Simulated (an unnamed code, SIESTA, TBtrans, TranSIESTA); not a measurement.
# Green-function transport: 3 layers of Pt in Pd(100), on the host's in-plane sites (relaxed at zero bias, lead layers held)

Which level of theory is enough for the transmission of 3 layers of Pt in Pd(100), on the host's in-plane sites (relaxed at zero bias, lead layers held)? The current runs along the third cell vector; the first and last atoms are layers of the leads.

Method: PBE, numerical atomic orbitals (DZP), PseudoDojo norm-conserving files converted to PSML; other levels are named step by step, in the first sound run; inputs show where later runs differ, in SIESTA 5.4.2, the unnamed code, TranSIESTA 5.4.2 and TBtrans 5.4.2.

Most raw output is cut from this account.

In doubt: a PseudoDojo file used here is known to give poor structures and forces (steps 2, 4, 5, 6), which bears on pressures, cells, forces and phonons.

**1. The structure**

The cell holds 16 atoms: 13 Pd and 3 Pt. Its edges and angles: a = 2.786 Å, b = 2.786 Å, c = 31.656 Å, α = 90.0°, β = 90.0°, γ = 90.0°. Regions: left electrode layer, 4 atoms (4 Pd); scattering region, 8 atoms (5 Pd and 3 Pt); right electrode layer, 4 atoms (4 Pd). The structure's axis is c.

**2. Relaxing the channel**

Contact distances set the coupling to the leads, so they are relaxed before any transport step; the lead layers are held so that they stay copies of the electrode cell.

File RELAX.fdf:

```
SystemLabel RELAX
NumberOfAtoms 16
NumberOfSpecies 2
%block ChemicalSpeciesLabel
  1 46 Pd
  2 78 Pt
%endblock ChemicalSpeciesLabel
LatticeConstant 1.0 Ang
%block LatticeVectors
  2.786001 0.000000 0.000000
  0.000000 2.786001 0.000000
  0.000000 0.000000 31.656031
%endblock LatticeVectors
AtomicCoordinatesFormat Ang
%block AtomicCoordinatesAndAtomicSpecies
  0.000000 0.000000 0.985000 1
  1.393000 1.393000 2.955000 1
  0.000000 0.000000 4.925000 1
  1.393000 1.393000 6.895000 1
  0.000000 0.000000 8.865000 1
  1.393000 1.393000 10.835000 1
  0.000000 0.000000 12.827672 2
  1.393000 1.393000 14.843015 2
  0.000000 0.000000 16.858359 2
  1.393000 1.393000 18.851031 1
  0.000000 0.000000 20.821031 1
  1.393000 1.393000 22.791031 1
  0.000000 0.000000 24.761031 1
  1.393000 1.393000 26.731031 1
  0.000000 0.000000 28.701031 1
  1.393000 1.393000 30.671031 1
%endblock AtomicCoordinatesAndAtomicSpecies
XC.Functional GGA
XC.Authors PBE
PAO.BasisSize DZP
PAO.EnergyShift 0.01 Ry
PAO.SplitNorm 0.15
Mesh.Cutoff 300 Ry
ElectronicTemperature 800 K
Spin non-polarized
MaxSCFIterations 100
SCF.MustConverge false
SCF.DM.Tolerance 0.0002
SCF.H.Tolerance 0.002 eV
SCF.Mixer.Method Pulay
SCF.Mixer.Weight 0.05
SCF.Mixer.History 10
WriteMullikenPop 1
%block kgrid.MonkhorstPack
  10 0 0 0.0
  0 10 0 0.0
  0 0 2 0.0
%endblock kgrid.MonkhorstPack
Diag.ParallelOverK true
MD.TypeOfRun Broyden
MD.Steps 40
MD.MaxForceTol 0.05 eV/Ang
MD.MaxDispl 0.15 Ang
Geometry.Must.Converge false
WriteForces true
WriteMDXmol true
%block Geometry.Constraints
  atom [1 -- 4]
  atom [13 -- 16]
%endblock Geometry.Constraints
```

On the command line:

```sh
$ OMP_NUM_THREADS=1 mpirun -n 4 siesta RELAX.fdf > relax.out
```

Relaxation path:

```
step  energy less that of the first step (eV)
   1                                   0.0000
   2                                  -0.0007
```

This step gave:

| Quantity | Value |
| --- | --- |
| free energy | -58574.0021 eV |
| Fermi energy | -4.862 eV |
| orbitals | 304 |
| largest force component on a free atom | 0.04607 eV/Å |
| geometry steps | 3 |

The path lists 2 of the run's 3 geometries; the energy of the last one is missing from the table. From the first geometry to the last the energy changes by -0.00186 eV.

**3. The same cell by plane waves**

This step: PBE, plane waves with PAW; transmission by layers (unnamed code).

Plane waves have no basis tied to the atoms, so this run checks the orbital bases from outside. It uses PAW potentials and a periodic cell whose end atoms stand for the leads. Level: PBE, plane waves with PAW; transmission by layers.

File input.yaml:

```yaml
crystal:
  lattice:
    - [2.7860007179, 0.0, 0.0]
    - [0.0, 2.7860007179, 0.0]
    - [0.0, 0.0, 31.6560305277]
  atoms:
    - { symbol: Pd, position: [0.0, 0.0, 0.0311157143] }
    - { symbol: Pd, position: [0.4999998713, 0.4999998713, 0.0933471427] }
    - { symbol: Pd, position: [0.0, 0.0, 0.1555785713] }
    - { symbol: Pd, position: [0.4999998713, 0.4999998713, 0.2178099997] }
    - { symbol: Pd, position: [-6.44e-08, -6.44e-08, 0.2801170677] }
    - { symbol: Pd, position: [0.4999999162, 0.4999999162, 0.3425471984] }
    - { symbol: Pt, position: [-5.85e-08, -5.85e-08, 0.4051975346] }
    - { symbol: Pt, position: [0.499999931, 0.499999931, 0.4688782583] }
    - { symbol: Pt, position: [-6.06e-08, -6.06e-08, 0.5325562814] }
    - { symbol: Pd, position: [0.4999999239, 0.4999999239, 0.5952119492] }
    - { symbol: Pd, position: [-5.64e-08, -5.64e-08, 0.6576666337] }
    - { symbol: Pd, position: [0.4999999137, 0.4999999137, 0.7199650388] }
    - { symbol: Pd, position: [0.0, 0.0, 0.7821900153] }
    - { symbol: Pd, position: [0.4999998713, 0.4999998713, 0.8444214439] }
    - { symbol: Pd, position: [0.0, 0.0, 0.9066528723] }
    - { symbol: Pd, position: [0.4999998713, 0.4999998713, 0.9688843009] }
kpoints:
  mp_grid: { grid: [10, 10, 1] }
hamiltonian:
  xc: pbe
scf:
  occupations: { method: fermi_dirac, width: 0.05 }
output:
  transmission: { leads: [[0, 2]], e_range: [-1.0, 1.0], de: 0.04, kmesh: [18, 18] }
  write_potential: true
  write_density: true
  volumetric_format: npy
```

On the command line:

```sh
$ dft run input.yaml --threads 4 --pin off --max-ram 16384MiB --backend cpu --events-out ev --progress --plain --runs-dir out
```

Run time: 2 min. Hardware: 4 threads; peak memory 1.4 GiB.

Numbers from this step:

```yaml
free_energy: -128216.3359 eV
transmission_at_the_fermi_level: 1.216
```

One spin. The transmission by energy, zero at the Fermi level:

energy (eV), transmission and a bar from the least value:
```
   -1.000       1.71 #####################
   -0.960       1.69 #####################
   -0.880       1.72 ######################
   -0.840       1.79 #######################
   -0.800       1.82 #######################
   -0.720       1.82 #######################
   -0.680       1.89 #########################
   -0.640       1.95 ##########################
   -0.560       1.96 ##########################
   -0.520       1.97 ##########################
   -0.440       2.06 ############################
   -0.400       2.13 #############################
   -0.360       2.17 ##############################
   -0.320       2.17 ##############################
   -0.280       2.14 #############################
   -0.240       2.12 #############################
   -0.200       2.16 ##############################
   -0.120       1.88 #########################
   -0.080       1.62 ####################
   -0.040       1.40 ################
    0.000       1.22 ############
    0.040       1.03 #########
    0.080       0.91 #######
    0.120       0.82 #####
    0.200       0.73 ###
    0.240       0.60 #
    0.280       0.55 
    0.360       0.56 
    0.400       0.56 
    0.440       0.58 #
    0.520       0.62 #
    0.560       0.63 ##
    0.640       0.64 ##
    0.680       0.64 ##
    0.720       0.65 ##
    0.800       0.66 ##
    0.840       0.66 ##
    0.880       0.66 ##
    0.960       0.68 ##
    1.000       0.68 ###
```

One spin. The open channels of the lead by energy, zero at the Fermi level:

energy (eV), open channels of the lead and a bar from the least value:
```
   -1.000       2.10 ########################
   -0.920       2.05 #######################
   -0.880       2.09 ########################
   -0.800       2.14 ########################
   -0.720       2.26 ##########################
   -0.640       2.23 ##########################
   -0.600       2.19 #########################
   -0.520       2.27 ###########################
   -0.440       2.31 ###########################
   -0.360       2.37 ############################
   -0.320       2.40 #############################
   -0.240       2.41 #############################
   -0.160       2.48 ##############################
   -0.120       2.21 ##########################
   -0.040       1.89 ####################
    0.000       1.62 ################
    0.040       1.34 ###########
    0.120       1.03 ######
    0.160       0.90 ####
    0.240       0.71 #
    0.320       0.65 
    0.360       0.65 
    0.440       0.72 #
    0.520       0.68 #
    0.600       0.68 #
    0.640       0.68 #
    0.720       0.71 #
    0.800       0.71 #
    0.880       0.76 ##
    0.920       0.76 ##
    1.000       0.76 ##
```

The transmission at the Fermi level is 1.22.

At the Fermi level the transmission is 1.22.

**4. The electrode**

This step: PBE, numerical atomic orbitals (DZP), PseudoDojo norm-conserving files converted to PSML; periodic bulk run (SIESTA 5.4.2).

System of this step: principal layer of the lead. The cell holds 4 atoms: 4 Pd. Cell: a = 2.786 Å, b = 2.786 Å, c = 7.880 Å, α = 90.0°, β = 90.0°, γ = 90.0°. The structure's axis is c.

First the electrode alone: a periodic run of one principal layer, saved for the self-energies. Its Fermi level is the reference for all that follows.

File ELEC.fdf:

```
SystemLabel ELEC
NumberOfAtoms 4
NumberOfSpecies 2
%block ChemicalSpeciesLabel
  1 46 Pd
  2 78 Pt
%endblock ChemicalSpeciesLabel
LatticeConstant 1.0 Ang
%block LatticeVectors
  2.786001 0.000000 0.000000
  0.000000 2.786001 0.000000
  0.000000 0.000000 7.880000
%endblock LatticeVectors
AtomicCoordinatesFormat Ang
%block AtomicCoordinatesAndAtomicSpecies
  0.000000 0.000000 0.985000 1
  1.393000 1.393000 2.955000 1
  0.000000 0.000000 4.925000 1
  1.393000 1.393000 6.895000 1
%endblock AtomicCoordinatesAndAtomicSpecies
XC.Functional GGA
XC.Authors PBE
PAO.BasisSize DZP
PAO.EnergyShift 0.01 Ry
PAO.SplitNorm 0.15
Mesh.Cutoff 300 Ry
ElectronicTemperature 300 K
Spin non-polarized
MaxSCFIterations 200
SCF.MustConverge true
SCF.DM.Tolerance 0.0001
SCF.H.Tolerance 0.001 eV
SCF.Mixer.Method Pulay
SCF.Mixer.Weight 0.05
SCF.Mixer.History 10
WriteMullikenPop 1
%block kgrid.MonkhorstPack
  10 0 0 0.0
  0 10 0 0.0
  0 0 12 0.0
%endblock kgrid.MonkhorstPack
Diag.ParallelOverK true
TS.HS.Save true
TS.DE.Save true
```

On the command line:

```sh
$ OMP_NUM_THREADS=1 mpirun -n 4 siesta ELEC.fdf > dzp.lead.out
```

This step gave:

```yaml
free_energy: -14743.4625 eV
fermi_energy: -5.543 eV
orbitals: 76
largest_coupling_past_the_next_principal_layer: 0 eV
```

SIESTA lists orbital radii in bohr. The longest on the lead's atoms, 7.50 bohr, is 3.97 Å, so two such orbitals overlap up to 7.94 Å; the nearest atoms of layers two apart are 10.05 Å apart. The projectors of the pseudopotentials let the Hamiltonian reach a little farther than the overlap.

A principal layer may touch only the next one. The stored Hamiltonian has no element past the next layer.

**5. Self-consistent junction, 0 V, case PBE, DZP**

This step: PBE, numerical atomic orbitals (DZP), PseudoDojo norm-conserving files converted to PSML; open system by non-equilibrium Green functions (TranSIESTA 5.4.2).

System of this step: 3 layers of Pt in Pd(100), on the host's in-plane sites as built, then relaxed. The cell holds 16 atoms: 13 Pd and 3 Pt. Its edges and angles: a = 2.786 Å, b = 2.786 Å, c = 31.656 Å, α = 90.0°, β = 90.0°, γ = 90.0°. Regions: left electrode layer, 4 atoms (4 Pd); scattering region, 8 atoms (5 Pd and 3 Pt); right electrode layer, 4 atoms (4 Pd). The structure's axis is c.

Now the junction itself. A periodic cycle gives a start, then the density is found from Green functions with open boundaries, summed on a complex contour that starts below the deepest valence shell.

File DEV.fdf:

```
SystemLabel DEV
NumberOfAtoms 16
NumberOfSpecies 2
%block ChemicalSpeciesLabel
  1 46 Pd
  2 78 Pt
%endblock ChemicalSpeciesLabel
LatticeConstant 1.0 Ang
%block LatticeVectors
  2.786001 0.000000 0.000000
  0.000000 2.786001 0.000000
  0.000000 0.000000 31.656031
%endblock LatticeVectors
AtomicCoordinatesFormat Ang
%block AtomicCoordinatesAndAtomicSpecies
  0.000000 0.000000 0.985000 1
  1.393000 1.393000 2.955000 1
  0.000000 0.000000 4.925000 1
  1.393000 1.393000 6.895000 1
  -0.000000 -0.000000 8.867394 1
  1.393000 1.393000 10.843685 1
  -0.000000 -0.000000 12.826946 2
  1.393000 1.393000 14.842824 2
  -0.000000 -0.000000 16.858618 2
  1.393000 1.393000 18.842048 1
  -0.000000 -0.000000 20.819115 1
  1.393000 1.393000 22.791235 1
  0.000000 0.000000 24.761031 1
  1.393000 1.393000 26.731031 1
  0.000000 0.000000 28.701031 1
  1.393000 1.393000 30.671031 1
%endblock AtomicCoordinatesAndAtomicSpecies
XC.Functional GGA
XC.Authors PBE
PAO.BasisSize DZP
PAO.EnergyShift 0.01 Ry
PAO.SplitNorm 0.15
Mesh.Cutoff 300 Ry
ElectronicTemperature 300 K
Spin non-polarized
MaxSCFIterations 200
SCF.MustConverge true
SCF.DM.Tolerance 0.002
SCF.H.Tolerance 0.03 eV
TS.SCF.DM.Tolerance 0.0001
TS.SCF.H.Tolerance 2.205e-04 Ry
SCF.Mixer.Method Pulay
SCF.Mixer.Weight 0.05
SCF.Mixer.History 10
WriteMullikenPop 1
%block kgrid.MonkhorstPack
  10 0 0 0.0
  0 10 0 0.0
  0 0 2 0.0
%endblock kgrid.MonkhorstPack
%block TS.Elecs
  Left
  Right
%endblock TS.Elecs
%block TS.Elec.Left
  HS ELEC.TSHS
  DM-init bulk
  chemical-potential Left
  semi-inf-direction -A3
  electrode-position 1
  bulk true
  Eta 0.0001 eV
  Out-of-core true
  tbt.Out-of-core false
%endblock TS.Elec.Left
%block TS.Elec.Right
  HS ELEC.TSHS
  DM-init bulk
  chemical-potential Right
  semi-inf-direction +A3
  electrode-position end -1
  bulk true
  Eta 0.0001 eV
  Out-of-core true
  tbt.Out-of-core false
%endblock TS.Elec.Right
%block TS.ChemPots
  Left
  Right
%endblock TS.ChemPots
%block TS.ChemPot.Left
  mu V/2
  contour.eq
    begin
      C-Left
      T-Left
    end
%endblock TS.ChemPot.Left
%block TS.Contour.C-Left
  part circle
  from -120.0 eV + V/2 to -10 kT + V/2
  points 40
  method g-legendre
%endblock TS.Contour.C-Left
%block TS.Contour.T-Left
  part tail
  from prev to inf
  points 10
  method g-fermi
%endblock TS.Contour.T-Left
%block TS.ChemPot.Right
  mu -V/2
  contour.eq
    begin
      C-Right
      T-Right
    end
%endblock TS.ChemPot.Right
%block TS.Contour.C-Right
  part circle
  from -120.0 eV - V/2 to -10 kT - V/2
  points 40
  method g-legendre
%endblock TS.Contour.C-Right
%block TS.Contour.T-Right
  part tail
  from prev to inf
  points 10
  method g-fermi
%endblock TS.Contour.T-Right
TS.Elecs.Neglect.Principal true
TS.Contours.Eq.Pole 2.5 eV
%block TS.Contours.nEq
  neq
%endblock TS.Contours.nEq
%block TS.Contour.nEq.neq
  part line
  from -|V|/2 - 5 kT to |V|/2 + 5 kT
  delta 0.02 eV
  method mid-rule
%endblock TS.Contour.nEq.neq
Diag.ParallelOverK true
SaveElectrostaticPotential true
DM.UseSaveDM true
SolutionMethod transiesta
TS.Voltage 0 eV
TS.SCF.dQ.Converge false
TS.Contours.nEq.Eta 0.005 eV
```

On the command line:

```sh
$ OMP_NUM_THREADS=1 mpirun -n 4 siesta DEV.fdf > dzp.scf0.out
```

This step gave:

* orbitals: 304
* excess charge of the open region: 3.89e-4 e

The open region is not held to a fixed charge; it ends 3.9e-4 electron over neutrality, which is small.

**6. T(E) at 0 V, case PBE, DZP**

This step: PBE, numerical atomic orbitals (DZP), PseudoDojo norm-conserving files converted to PSML; open system by non-equilibrium Green functions (TBtrans 5.4.2).

With the Hamiltonian fixed, the transmission follows on an energy grid along the real axis; no further self-consistency is needed.

File TBT.fdf:

```
TS.Voltage 0 eV
%block TBT.k
  18 0 0 0.0
  0 18 0 0.0
  0 0 1 0.0
%endblock TBT.k
%block TBT.Contour.line
  from -1.02 eV to 1.02 eV
  delta 0.04 eV
  method mid-rule
%endblock TBT.Contour.line
TBT.T.Bulk true
TBT.DOS.Gf true
TBT.T.Eig 0
TBT.Elecs.Eta 0.0001 eV
%include DEV.fdf
```

On the command line:

```sh
$ OMP_NUM_THREADS=1 mpirun -n 4 tbtrans TBT.fdf > dzp.tbt0.out
```

This step gave:

```
transmission at the Fermi level : 1.222
open channels of the lead       : 1.617
conductance                     : 1.254 G₀
conductance per area            : 1.25e15 S/m²
thermopower                     : 29.08 μV/K
```

One spin. Transmission against energy, zero at the Fermi level:

energy (eV), transmission and a bar from the least value:
```
   -1.000       1.78 #######################
   -0.920       1.73 ######################
   -0.880       1.73 ######################
   -0.800       1.81 ########################
   -0.720       1.87 #########################
   -0.640       1.91 #########################
   -0.600       1.97 ##########################
   -0.520       1.98 ###########################
   -0.440       2.07 ############################
   -0.360       2.13 #############################
   -0.320       2.12 #############################
   -0.280       2.16 ##############################
   -0.240       2.06 ############################
   -0.160       2.14 ##############################
   -0.120       2.00 ###########################
   -0.040       1.44 #################
    0.000       1.22 #############
    0.040       1.05 #########
    0.120       0.83 #####
    0.160       0.76 ####
    0.240       0.60 #
    0.320       0.54 
    0.360       0.54 
    0.440       0.55 
    0.520       0.57 #
    0.600       0.61 #
    0.640       0.62 #
    0.720       0.63 ##
    0.800       0.63 ##
    0.880       0.64 ##
    0.920       0.65 ##
    1.000       0.65 ##
```

At the mean Fermi level; k in fractions of b1, b2. Transmission by k, the first 40 of 164 rows:

```csv
k1,k2,weight,t
-0.4444,0,0.006173,1.84e-6
-0.3889,0,0.006173,0.9711
-0.3333,0,0.006173,2.329
-0.2778,0,0.006173,2.281
-0.2222,0,0.006173,2.182
-0.1667,0,0.006173,1.97
-0.1111,0,0.006173,1.993
-0.05556,0,0.006173,2.431
0,0,0.003086,2.686
0.5,0,0.003086,7.77e-6
-0.4444,0.05556,0.006173,2.55e-7
-0.3889,0.05556,0.006173,3.33e-5
-0.3333,0.05556,0.006173,0.9691
-0.2778,0.05556,0.006173,0.4197
-0.2222,0.05556,0.006173,1.776
-0.1667,0.05556,0.006173,1.952
-0.1111,0.05556,0.006173,1.924
-0.05556,0.05556,0.006173,1.851
0,0.05556,0.006173,2.431
0.05556,0.05556,0.006173,1.851
0.1111,0.05556,0.006173,1.924
0.1667,0.05556,0.006173,1.952
0.2222,0.05556,0.006173,1.776
0.2778,0.05556,0.006173,0.4197
0.3333,0.05556,0.006173,0.9691
0.3889,0.05556,0.006173,3.33e-5
0.4444,0.05556,0.006173,2.55e-7
0.5,0.05556,0.006173,9.84e-6
-0.4444,0.1111,0.006173,7.47e-6
-0.3889,0.1111,0.006173,3.30e-8
-0.3333,0.1111,0.006173,0.9869
-0.2778,0.1111,0.006173,0.9929
-0.2222,0.1111,0.006173,1.677
-0.1667,0.1111,0.006173,1.829
-0.1111,0.1111,0.006173,1.854
-0.05556,0.1111,0.006173,1.924
0,0.1111,0.006173,1.993
0.05556,0.1111,0.006173,1.924
0.1111,0.1111,0.006173,1.854
0.1667,0.1111,0.006173,1.829
```

Mulliken DOS an atom, one spin over height of the atomic layer and energy from the Fermi level.

Ten even steps from '_' (0.08 states/eV) to '@' (1.67 states/eV), each cell a mean:
```
________________
________________
________________
________________
________________
________________
________________
________________
::__......______
::..::::::....::
==----==----==++
####++**++####@@
@@%%******%%%%@@
##**======****##
**====--====++**
**====--==++++++
==----::----====
==--::::::--====
==--::::::--==++
==--::::::--====
==--::::::----==
==--::::::--====
```
Columns: height of the atomic layer (Å) from 8.87 to 22.8; rows upwards: energy from the Fermi level (eV) from -1 to 1.

One spin. Open channels of the lead against energy, zero at the Fermi level:

```csv
energy (eV),open channels of the lead
-1.000,2.28
-0.920,2.10
-0.800,2.21
-0.720,2.22
-0.600,2.23
-0.520,2.21
-0.440,2.42
-0.320,2.32
-0.240,2.27
-0.160,2.50
-0.040,1.89
0.000,1.62
0.040,1.40
0.160,0.903
0.240,0.718
0.320,0.595
0.440,0.645
0.520,0.632
0.600,0.632
0.720,0.682
0.800,0.682
0.920,0.707
1.000,0.756
```

One spin; device region. The density of states, device by energy, zero at the Fermi level; read off at these points:

energy (eV), density of states, device (states/eV) and a bar:
```
   -1.000        5.7 ##############
   -0.920        4.7 ###########
   -0.800        5.2 #############
   -0.720        5.4 #############
   -0.680        6.0 ###############
   -0.600        5.0 ############
   -0.520        5.1 ############
   -0.440        6.3 ################
   -0.400        7.8 ####################
   -0.320        7.1 ##################
   -0.240        7.4 ###################
   -0.160       11.4 ##############################
   -0.040        9.0 #######################
    0.000        9.9 ##########################
    0.040        4.4 ##########
    0.160        2.7 ######
    0.240        2.0 ####
    0.320        0.8 
    0.440        1.0 #
    0.520        0.8 
    0.600        0.7 
    0.720        0.7 
    0.800        0.7 
    0.920        0.7 
    1.000        0.7
```

The conductance is 1.25 G0. By hand: With G0 = 2e²/h = 77.48 µS, G = 1.25 × 77.48 µS = 97.1 µS, a resistance of 10.3 kΩ a cell. Mott's formula S = −(π²k²T/3e) d ln T/dE has the factor 7.33 µV/K × eV at 300 K; T(−0.05 eV) = 1.522 and T(+0.05 eV) = 1.008 give a slope of -4.12 per eV and S ≈ 30.2 µV/K, against 29.1 from the full integral. Per area that is a resistance of 8.0e-4 Ω µm², or 0.188 fΩ m² once the contact resistance of the lead's 1.640 channels (thermal mean) is taken off.

[end of part 1 of 2]

[Logs are printed without paths, hosts, clocks, repeated set-up lines and the standing remarks that a program may print on its own settings, such as how far it seeks lower states.]

[Hosts, paths, dates, database ids (printed as entryN), source tags and the programs' standing remarks are cut or masked in the printed files.]
